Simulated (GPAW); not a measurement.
# Screening of a field by InCl3 monolayer, part 2 of 2

How does InCl3 monolayer screen a perpendicular field?

GPAW 26.7.0; GPAW, PAW setups; layer in a repeated cell with vacuum, relaxation of atoms and in-plane cell (the session's first sound run).

So far. Step 8 (In a field): The dipole is now 0.0821 e Å, against 0.0015 in the run without a field.

## (9) Field on

Level of this step: GPAW, PAW setups; slab in vacuum (GPAW).

Input file run.py:

```python
import json
import numpy as np
from ase import Atoms
from gpaw import GPAW, PW
from gpaw.external import ConstantElectricField

slab = Atoms(
    ['Cl', 'Cl', 'Cl', 'In', 'In', 'Cl', 'Cl', 'Cl'],
    positions=[
        [4.18611, 0.00000, 7.00000],
        [-2.09305, 3.62527, 7.00000],
        [1.18871, 2.05890, 7.00000],
        [0.00000, 3.78946, 8.46242],
        [3.28176, 1.89473, 8.46242],
        [2.37741, -0.00000, 9.92485],
        [-1.18871, 2.05890, 9.92485],
        [2.09305, 3.62527, 9.92485]],
    cell=[[6.56352, 0.0, 0.0], [-3.28176, 5.68417, 0.0], [0.0, 0.0, 16.9248]],
    pbc=[True, True, False])

slab.calc = GPAW(mode=PW(400), xc='PBE', kpts={'size': (6, 6, 1), 'gamma': True},
                 occupations={'name': 'fermi-dirac', 'width': 0.05}, nbands='160%',
                 convergence={'density': 1e-05}, maxiter=200,
                 poissonsolver={'dipolelayer': 'xy'},
                 external=ConstantElectricField(0.2, [0, 0, 1]),
                 symmetry={'tolerance': 1e-3}, txt='slab.txt')
result = {}
energy = slab.get_potential_energy()
fermi = slab.calc.get_fermi_level()
v = slab.calc.get_electrostatic_potential().mean((0, 1)) - fermi
n = slab.calc.get_pseudo_density().mean((0, 1))
L = slab.cell[2, 2]
z = np.arange(len(v)) * L / len(v)
low, high = slab.positions[:, 2].min(), slab.positions[:, 2].max()
below, above = np.interp([low - 4.8, high + 4.8], z, v)
slopes = [np.interp(x, z, np.gradient(v, z)) for x in (low - 4.8, high + 4.8)]
eps = np.array([[slab.calc.get_eigenvalues(k, s) for k in range(len(slab.calc.get_ibz_k_points()))]
                for s in range(slab.calc.get_number_of_spins())]) - fermi
top, bottom = eps[eps < 0].max(), eps[eps > 0].min()
dipole = slab.get_dipole_moment()[2]
print(f'energy {energy:.4f} eV, Fermi level {fermi:.4f} eV, dipole {dipole:.5f} e A')
print(f'potential 4.8 A off the faces, from the Fermi level: lower {below:.4f} eV, upper {above:.4f} eV')
print(f'slope of the potential there: lower {slopes[0]:.5f}, upper {slopes[1]:.5f} eV/A')
print(f'nearest levels on the mesh: {top:.4f} and {bottom:.4f} eV')
print('magnetic moment', round(slab.get_magnetic_moment(), 3))
result.update(energy=energy, fermi=fermi, dipole=dipole, below=below, above=above, slopes=slopes, edges=[top, bottom],
              z=z.tolist(), v=v.tolist(), n=n.tolist(), positions=slab.positions.tolist(),
              forces=slab.get_forces(apply_constraint=False).tolist(), moments=slab.get_magnetic_moments().tolist())
json.dump(result, open('result.json', 'w'))
```

On the command line:

```bash
> OMP_NUM_THREADS=1 OPENBLAS_NUM_THREADS=1 python run.py
```

Output:

```text
energy -24.8815 eV, Fermi level -3.3297 eV, dipole 0.16417 e A
potential 4.8 A off the faces, from the Fermi level: lower 6.6714 eV, upper 5.8752 eV
slope of the potential there: lower -0.00013, upper 0.00010 eV/A
nearest levels on the mesh: -1.9362 and 1.8470 eV
magnetic moment 0.0
```

The job ended after 3.1 min (1 thread of Arm Neoverse V2, shared host; peak memory 0.56 GiB).

The electrostatic potential energy of an electron (without an applied field's), less the Fermi level, planar mean by z:

| z (Å) | electrostatic potential energy of an electron (without an applied field's), less the Fermi level, planar mean (eV) |
| --- | --- |
| 0 | 6.27 |
| 1 | 6.67 |
| 2 | 6.67 |
| 3 | 6.67 |
| 4 | 6.67 |
| 5 | 6.62 |
| 6 | 5.37 |
| 7 | -10.9 |
| 8 | -3.11 |
| 9 | -2.45 |
| 10 | -10.7 |
| 11 | 4.94 |
| 12 | 5.84 |
| 13 | 5.87 |
| 14 | 5.88 |
| 15 | 5.88 |
| 16 | 5.88 |

The dipole is now 0.164 e Å, against 0.0015 in the run without a field.

## (10) In a field

run.py: that of step 9 with these lines changed.

```diff
@@ -24,3 +24,3 @@
                  poissonsolver={'dipolelayer': 'xy'},
-                 external=ConstantElectricField(0.2, [0, 0, 1]),
+                 external=ConstantElectricField(0.3, [0, 0, 1]),
                  symmetry={'tolerance': 1e-3}, txt='slab.txt')
```

Output:

```text
energy -24.9020 eV, Fermi level -3.2683 eV, dipole 0.24630 e A
potential 4.8 A off the faces, from the Fermi level: lower 6.8098 eV, upper 5.6152 eV
slope of the potential there: lower -0.00014, upper 0.00009 eV/A
nearest levels on the mesh: -1.9798 and 1.7825 eV
magnetic moment 0.0
```

It took 3 min on 1 thread; peak memory 0.56 GiB.

Table of electrostatic potential energy of an electron (without an applied field's), less the Fermi level, planar mean by z:

| z (Å) | electrostatic potential energy of an electron (without an applied field's), less the Fermi level, planar mean (eV) |
| --- | --- |
| 0.0 | 6.21 |
| 0.5 | 6.81 |
| 1.0 | 6.81 |
| 1.5 | 6.81 |
| 2.0 | 6.81 |
| 2.5 | 6.81 |
| 3.0 | 6.81 |
| 3.5 | 6.81 |
| 4.0 | 6.81 |
| 4.5 | 6.80 |
| 5.0 | 6.76 |
| 5.5 | 6.56 |
| 6.0 | 5.49 |
| 6.5 | 0.0675 |
| 7.0 | -10.9 |
| 7.5 | -2.65 |
| 8.0 | -3.14 |
| 8.5 | -7.54 |
| 9.0 | -2.55 |
| 9.5 | -4.29 |
| 10.0 | -10.9 |
| 10.5 | 0.527 |
| 11.0 | 4.70 |
| 11.5 | 5.45 |
| 12.0 | 5.59 |
| 12.5 | 5.61 |
| 13.0 | 5.61 |
| 13.5 | 5.62 |
| 14.0 | 5.62 |
| 14.5 | 5.62 |
| 15.0 | 5.62 |
| 15.5 | 5.62 |
| 16.0 | 5.62 |
| 16.5 | 5.62 |

The dipole is now 0.246 e Å, against 0.0015 in the run without a field.

## (11) The series

The members are put on one axis.

This step: induced dipole against applied field (GPAW 26.7.0).

Table of dipole along the normal by field:

| field (V/Å) | dipole along the normal (e·Å) |
| --- | --- |
| -0.200 | -0.164 |
| -0.100 | -0.0821 |
| -0.050 | -0.0410 |
| 0.000 | 0.00149 |
| 0.050 | 0.0410 |
| 0.100 | 0.0821 |
| 0.200 | 0.164 |
| 0.300 | 0.246 |

## (12) What came out

* work function, upper and lower face (Fermi level placed in the gap by the smearing): 6.224 and 6.231 eV
* ionisation energy from the upper face (highest filled level on the mesh): 8.22 eV
* electron affinity from the upper face (lowest empty Kohn-Sham level on the mesh): 4.42 eV
* dipole along the normal: 0.00149 e Å
* induced dipole per field: 0.821 e Å per V/Å
* out-of-plane polarisability per area, α/(ε0 A): 3.98 Å

The field induces 0.821 e Å per V/Å, a polarisable thickness α/(ε0 A) of 3.98 Å beside 2.92 Å between the outermost nuclei. A perfect conductor would give the distance between its two image planes; a dielectric of thickness t gives t(1 - 1/ε). The levels nearest the Fermi level on the mesh lie 3.80 eV apart, so the slab is gapped there: the smearing puts the Fermi level inside the gap, and from either face the ionisation energy is the work function plus 2.0 eV. Both are Kohn-Sham levels on the mesh, and semilocal gaps are too small, so the affinity tends to come out too large and the ionisation energy too small. The induced dipole is linear in the field over this range. The starting lattice was a guess from atomic radii; the relaxation moved it by 8 %. The small printed dipole stands for a step of -7.2 meV from the lower to the upper face, and the probes find -6.7 meV; values this small are near the numerical noise of both. The layer's cell and atoms come from the relaxation; spin-orbit coupling and temperature are left out.

[Logs are printed without paths, hosts, clocks, repeated set-up lines and the standing remarks that a program may print on its own settings, such as how far it seeks lower states.]

[Hosts, paths, dates, database ids (printed as entryN), source tags and the programs' standing remarks are cut or masked in the printed files.]
